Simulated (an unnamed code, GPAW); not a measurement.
# Ballistic transport through a Bi chain with one P atom in line, cheap and dear

How well does a Bi chain with one P atom in line conduct at low bias, and how far do basis and functional move the answer?

Method: unnamed-code plane waves; Landauer transmission by layers, zero bias, in the first sound run; inputs show where later runs differ, in GPAW 26.7.0 and the unnamed code.

## 1. The structure

The cell holds 9 atoms: 8 Bi and 1 P. Cell: a = 9.000 Å, b = 9.000 Å, c = 25.209 Å, α = 90.0°, β = 90.0°, γ = 90.0°. Regions: left lead, 4 atoms (4 Bi); channel, 1 atom (1 P); right lead, 4 atoms (4 Bi). Vacuum lies along a and b. The structure is stacked along c, and the current runs across the ab planes.

## 2. Plane waves, LDA

Plane waves give the reference curve, free of the bias of atom-centred orbitals.

The input, input.yaml:

```yaml
crystal:
  lattice:
    - [9.0, 0.0, 0.0]
    - [0.0, 9.0, 0.0]
    - [0.0, 0.0, 25.2094]
  atoms:
    - { symbol: Bi, position: [0.5, 0.5, 0.0575182273] }
    - { symbol: Bi, position: [0.5, 0.5, 0.172554682] }
    - { symbol: Bi, position: [0.5, 0.5, 0.2875911366] }
    - { symbol: Bi, position: [0.5, 0.5, 0.4026275913] }
    - { symbol: P, position: [0.5, 0.5, 0.5] }
    - { symbol: Bi, position: [0.5, 0.5, 0.5973724087] }
    - { symbol: Bi, position: [0.5, 0.5, 0.7124088634] }
    - { symbol: Bi, position: [0.5, 0.5, 0.827445318] }
    - { symbol: Bi, position: [0.5, 0.5, 0.9424817727] }
kpoints:
  mp_grid: { grid: [1, 1, 3] }
hamiltonian:
  xc: lda
scf:
  occupations: { method: fermi_dirac, width: 0.1 }
output:
  transmission:
    leads: [[0, 1]]
    e_range: [-3, 3]
    de: 0.075
    kmesh: [1, 1]
    reduced_basis: true
  write_potential: true
  write_density: true
  volumetric_format: npy
  elf: true
```

On the command line:

```console
> dft run input.yaml --threads 2 --pin off --max-ram 4096MiB --backend cpu --events-out ev --progress --plain --runs-dir out
```

Numbers of over 12 decimals in the logs are rounded to 6 here.

What it wrote:

```text
Engine: dft, x86_64-unknown-linux-gnu
Pseudopotentials: kind: paw
Pseudopotential: Bi, paw, valence charge 15, recommended cutoff 420 eV (normal), Bi.paw
Pseudopotential: P, paw, valence charge 5, recommended cutoff 420 eV (normal), P.paw
Functional definition: SPW92
  exchange = slater_x
  correlation = pw_c
Crystal: 9 atoms, lattice volume = 2041.961 Å³
Basis set: ecut = 420 eV, 39849 PW (Γ)
Bands: 75, of which v1, the nominal top of the filled ones, is band 63 counted from 1 (62 counted from 0)
Symmetry: 16 space group operations
Space group: P4/mmm (ITA 123), of the structure as read, at distance tolerance 1.3e-4 Å
k-points: 2 of 3
Non-local potential: Bi, projectors of the file, l = 0: 2, l = 1: 2, l = 2: 2, l = 3: 2
Non-local potential: P, projectors of the file, l = 0: 2, l = 1: 2, l = 2: 2
PAW form: soft (Blöchl's): semilocal exchange-correlation on the pseudo side does not see the compensation charge
PAW frozen core: Bi, regenerated for the run's functional, and the local potential with it (the file was generated under x = pbe(κ = 0.804, μ = 0.219515), c = pbe(β = 0.066725))
PAW frozen core: P, regenerated for the run's functional, and the local potential with it (the file was generated under x = pbe(κ = 0.804, μ = 0.219515), c = pbe(β = 0.066725))
PAW one-centre angular grid: Bi, 590 points (default); XC on 64 Gauss nodes
PAW one-centre angular grid: P, 110 points (default); XC on 64 Gauss nodes
Initial density: superposition of atomic densities (neutral atoms: chi_scale 0, normalization atom), corrected by the library's trained network
Initial wavefunctions: pseudopotential atomic-orbital guess
Functional: x = slater, c = lda
SCF iter   1: F=—  HF=-97399.801554 eV  |F-HF|=—  |Δ(HF+E_count)|=         —  Δρ=2.09e-3  dr2=2.28e-1  ethr=1.77e-3  ⟨swp⟩=7.5  Hψ=603  notcnv=0
preconditioner: auto → LDOS  [insulator: Δε(μ)=0.374 eV  Ē_g=3.964 eV  σ=0.100 eV  W_gap=0.71  n_scr=176 (ndim 8)  ℏωp=4.6 eV  f_vac=0.718  D(μ)=6.92/eV (n_scr^D=18)  ε∞_Penn≈2.3  β→1.0]
SCF iter   2: F=—  HF=-97399.780660 eV  |F-HF|=—  |Δ(HF+E_count)|=   2.09e-2  Δρ=9.82e-4  dr2=4.19e-2  ethr=1.83e-4  ⟨swp⟩=4.0  Hψ=368  notcnv=0
SCF iter   3: F=—  HF=-97399.773763 eV  |F-HF|=—  |Δ(HF+E_count)|=   6.90e-3  Δρ=2.94e-4  dr2=2.90e-3  ethr=3.35e-5  ⟨swp⟩=2.0  Hψ=277  notcnv=0
SCF iter   4: F=—  HF=-97399.773352 eV  |F-HF|=—  |Δ(HF+E_count)|=   4.12e-4  Δρ=7.94e-5  dr2=1.70e-4  ethr=2.32e-6  ⟨swp⟩=3.0  Hψ=288  notcnv=0
SCF iter   5: F=—  HF=-97399.773322 eV  |F-HF|=—  |Δ(HF+E_count)|=   2.97e-5  Δρ=1.88e-5  dr2=1.01e-5  ethr=1.36e-7  ⟨swp⟩=2.0  Hψ=278  notcnv=0
SCF iter   6: F=—  HF=-97399.773562 eV  |F-HF|=—  |Δ(HF+E_count)|=   2.40e-4  Δρ=4.06e-6  dr2=3.62e-7  ethr=8.05e-9  ⟨swp⟩=2.0  Hψ=288  notcnv=0
SCF iter   7: F=-97399.773562 eV  HF=-97399.773562 eV  |F-HF|=2.58e-8  |Δ(HF+E_count)|=   4.61e-7  Δρ=1.32e-6  dr2=5.03e-8  ethr=8.00e-11  ⟨swp⟩=12.0  Hψ=473  notcnv=0
SCF 1 converged in 7 iterations: F = -97399.773562 eV  dr2 = 5.03e-8
  greatest PAW one-centre occupation: 0.988 electrons in one spin orbital (limit 2), on the Bi atom at site 5 (counted from 0), in its partial waves of l = 2
transmission: 6 of 47 steps passed
transmission: 10 of 47 steps passed
[...]
transmission: 47 of 47 steps passed
WARN: The output density's exchange-correlation potential varies sharply where the density is thin. Do not read a vacuum level from v_tot or v_xc, or from such a field of the output density. On a cell that repeats whose density bears no net charge and no dipole along the vacuum's axis use v_es (v_loc + v_h of the components); under efield.dipole_correction with no amplitude use v_es + v_field, which holds any externa [...]
SCF converged after 7 iterations
Free energy (F): -97399.773562 eV
Harris-Foulkes:  -97399.773562 eV  (|F-HF|=2.58e-8)
Internal energy: -97399.522956 eV  (E = F + TS)
E sigma→0 (E₀):  -97399.648259 eV
Entropy (-TS):   -0.250606 eV (-27.845 meV/atom)
Fermi energy:    -2.820537 eV
--- Per-component energies (eV) ---
  E_band       = -2376.041788
  E_kinetic    = 2485.510505
  E_local      = -28549.321743  (includes V_loc(G=0)·N_el)
  E_nonlocal   = 4541.463147
  E_hartree    = 11331.875335
  E_xc         = -1247.501838
  E_vxc        = -1195.191637  (∫ρ·V_xc dr)
  E_paw        = -83363.893724  (= ΣΔE_a)
  E_vpaw       = -2322.248866  (= ΣTr[D̂ρ^β])
  E_aug_tail   = -0.004195  (compensation charges beyond the density's cutoff)
  E_ewald      = -2597.728715
  E_core_change = 0.078273  (= ΣΔE_core)
  E_smearing   = -0.250606  (= −TS)
  E_closure    = 0.000000  (closes the sum)
  Σ components = -97399.773562   (vs F -97399.773562, Δ=0.00e0)
--- Band table (eV) ---
  k-point 0: bands = [... 59 lower, -3.4178, -3.3828, -3.3659, -3.3659, -2.3017, -2.3017, -2.2577, -2.2577, ... 8 higher]
  k-point 1: bands = [... 59 lower, -3.6814, -3.0524, -3.0524, -2.6781, -2.6781, -2.5054, -1.8812, -1.8812, ... 8 higher]
--- Transmission ---
  basis      : 717 plane waves across, 47 finite elements along
  points     : 1, standing for a mesh of 1 x 1
  energies   : 81 from -3.000000 to 3.000000 eV about the Fermi level, 0.075000 eV apart; the leads are filled to 0.000000 eV, and channels, transmission and decay are at -0.000000 eV
  crystal 0  : Bi1, at the sites [0, 1], period 2.9000 Å, over 23.20 Å; its Hamiltonian steps by up to 9.3 meV
    offset         : up to 0.0000 Å between an atom of the period and one for which it stands
    channels       : 3.000000e0 a spin
    conductance    : none, the energies end too early or step too widely for 300 K: set another output.transmission.e_range or a lower de, or, where they end at an eighth of basis.ecutwfc, a higher one
  junction   : crystal 0 to crystal 0, -0.00 to 22.31 Å
    transmission   : 2.866472e0 a spin
    conductance    : none, the energies end too early or step too widely for 300 K: set another output.transmission.e_range or a lower de, or, where they end at an eighth of basis.ecutwfc, a higher one
```

The job ended after 23 min (2 threads of AMD EPYC 7R13 (Zen 3), shared host; peak memory 3 GiB; 40 min of CPU time).

In the SCF lines HF is the Harris–Foulkes energy and dr2 the Hartree energy of the density residual, in eV; the loop may stop once dr2 is under the threshold and the program's other checks hold. Hψ counts applications of the Hamiltonian.

This step gave:

```
free energy                                             : -97399.7736 eV
smearing term TS                                        : 0.2506 eV
symmetry operations                                     : 16
lead level                                              : 0 eV from the Fermi level
transmission at the Fermi level (one spin)              : 2.866
open channels of the lead at the Fermi level (one spin) : 3
step of the potential along the lead                    : 9.3 meV
offset of the lead                                      : 0 Å
```

One spin. Table of transmission, zone mean by energy, zero at the Fermi level:

energy (eV), transmission, zone mean and a bar from the least value:
```
  -3.0000       0.64 
  -2.7750       0.69 #
  -2.4750       0.73 #
  -2.2500       0.75 #
  -2.0250       0.77 ##
  -1.7250       0.79 ##
  -1.5000       0.80 ##
  -1.2750       1.98 ##################
  -0.9750       2.57 ##########################
  -0.7500       2.73 ############################
  -0.5250       2.80 #############################
  -0.2250       2.85 ##############################
   0.0000       2.87 ##############################
   0.2250       2.87 ##############################
   0.5250       2.86 ##############################
   0.7500       2.83 ##############################
   0.9750       2.79 #############################
   1.2750       2.65 ###########################
   1.5000       2.39 ########################
   1.7250       1.15 #######
   2.0250       0.93 ####
   2.2500       0.94 ####
   2.4750       0.95 ####
   2.7750       0.96 ####
   3.0000       0.96 ####
```

One spin. Open channels, zone mean against energy, zero at the Fermi level:

```
energy (eV)  open channels, zone mean
      -3.00                         1
      -2.85                         1
      -2.70                         1
      -2.55                         1
      -2.33                         1
      -2.17                         1
      -2.02                         1
      -1.88                         1
      -1.73                         1
      -1.57                         1
      -1.35                         3
      -1.20                         3
      -1.05                         3
      -0.90                         3
      -0.75                         3
      -0.60                         3
      -0.38                         3
      -0.23                         3
      -0.07                         3
       0.00                         3
       0.07                         3
       0.23                         3
       0.38                         3
       0.60                         3
       0.75                         3
       0.90                         3
       1.05                         3
       1.20                         3
       1.35                         3
       1.57                         3
       1.73                         3
       1.88                         1
       2.02                         1
       2.17                         1
       2.33                         1
       2.55                         1
       2.70                         1
       2.85                         1
       3.00                         1
```

Crystal 0, spin -, k parallel (0, 0); distinct values, listed up to 1.5 1/Å. The Im kz of the slowest decaying states by energy, zero at the Fermi level:

```
energy (eV)  decay 1 (Å⁻¹)  decay 2 (Å⁻¹)  decay 3 (Å⁻¹)  decay 4 (Å⁻¹)
     -3.000          0.574           1.32           1.44           1.45
     -2.475          0.469           1.26           1.39           1.41
     -2.025          0.351           1.21           1.35           1.38
     -1.500         0.0720           1.15           1.29           1.33
     -0.975           1.09           1.24           1.29           1.33
     -0.525           1.03           1.19           1.25           1.28
      0.000          0.962           1.13           1.20           1.22
      0.525          0.885           1.06           1.15           1.16
      0.975          0.813           1.00           1.10           1.11
      1.500          0.720          0.929           1.04           1.04
      2.025          0.138          0.613          0.850          0.966
      2.475          0.204          0.503          0.776          0.900
      3.000          0.242          0.333          0.679          0.816
```

Crystal 0, spin -, k parallel (0, 0). Re kz of states that move upwards against energy, zero at the Fermi level:

```
energy (eV)  channel 1 (Å⁻¹)  channel 2 = channel 3 (Å⁻¹)
    -3.0000           -0.922                            -
    -2.7750           -0.895                            -
    -2.4750           -0.863                            -
    -2.2500           -0.840                            -
    -2.0250           -0.819                            -
    -1.7250           -0.792                            -
    -1.5000           -0.772                            -
    -1.2750           -0.753                        0.217
    -0.9750           -0.728                        0.344
    -0.7500           -0.710                        0.416
    -0.5250           -0.692                        0.479
    -0.2250           -0.669                        0.554
     0.0000           -0.652                        0.606
     0.2250           -0.635                        0.656
     0.5250           -0.613                        0.720
     0.7500           -0.597                        0.768
     0.9750           -0.580                        0.816
     1.2750           -0.559                        0.885
     1.5000           -0.543                        0.946
     1.7250           -0.528                         1.05
     2.0250           -0.507                            -
     2.2500           -0.491                            -
     2.4750           -0.476                            -
     2.7750           -0.455                            -
     3.0000           -0.440                            -
```

Electrostatic potential energy of an electron (with the applied field's), less the Fermi level, planar mean against z:

```
z (Å)  electrostatic potential energy of an electron (with the applied field's), less the Fermi level, planar mean (eV)
  0.0                                                                                                              4.50
  0.5                                                                                                              4.09
  1.0                                                                                                              2.62
  1.5                                                                                                              1.82
  2.0                                                                                                              2.97
  2.5                                                                                                              4.25
  3.0                                                                                                              4.48
  3.5                                                                                                              3.90
  4.0                                                                                                              2.32
  4.5                                                                                                              1.89
  5.0                                                                                                              3.32
  5.5                                                                                                              4.37
  6.0                                                                                                              4.45
  6.5                                                                                                              3.64
  7.0                                                                                                              2.07
  7.5                                                                                                              2.08
  8.0                                                                                                              3.63
  8.5                                                                                                              4.42
  9.0                                                                                                              4.35
  9.5                                                                                                              3.31
 10.0                                                                                                              1.91
 10.5                                                                                                              2.33
 11.0                                                                                                              3.96
 11.5                                                                                                              4.58
 12.0                                                                                                              4.13
 12.5                                                                                                              3.27
 13.0                                                                                                              3.68
 13.5                                                                                                              4.54
 14.0                                                                                                              4.36
 14.5                                                                                                              3.04
 15.0                                                                                                              1.82
 15.5                                                                                                              2.59
 16.0                                                                                                              4.07
 16.5                                                                                                              4.48
 17.0                                                                                                              4.10
 17.5                                                                                                              2.66
 18.0                                                                                                              1.83
 18.5                                                                                                              2.94
 19.0                                                                                                              4.24
 19.5                                                                                                              4.49
 20.0                                                                                                              3.92
 20.5                                                                                                              2.35
 21.0                                                                                                              1.87
 21.5                                                                                                              3.28
 22.0                                                                                                              4.36
 22.5                                                                                                              4.44
 23.0                                                                                                              3.66
 23.5                                                                                                              2.09
 24.0                                                                                                              2.05
 24.5                                                                                                              3.61
 25.0                                                                                                              4.43
```

(Part 1 of 3 ends here.)

[Logs are printed without paths, hosts, clocks, repeated set-up lines and the standing remarks that a program may print on its own settings, such as how far it seeks lower states.]

[Hosts, paths, dates, database ids (printed as entryN), source tags and the programs' standing remarks are cut or masked in the printed files.]
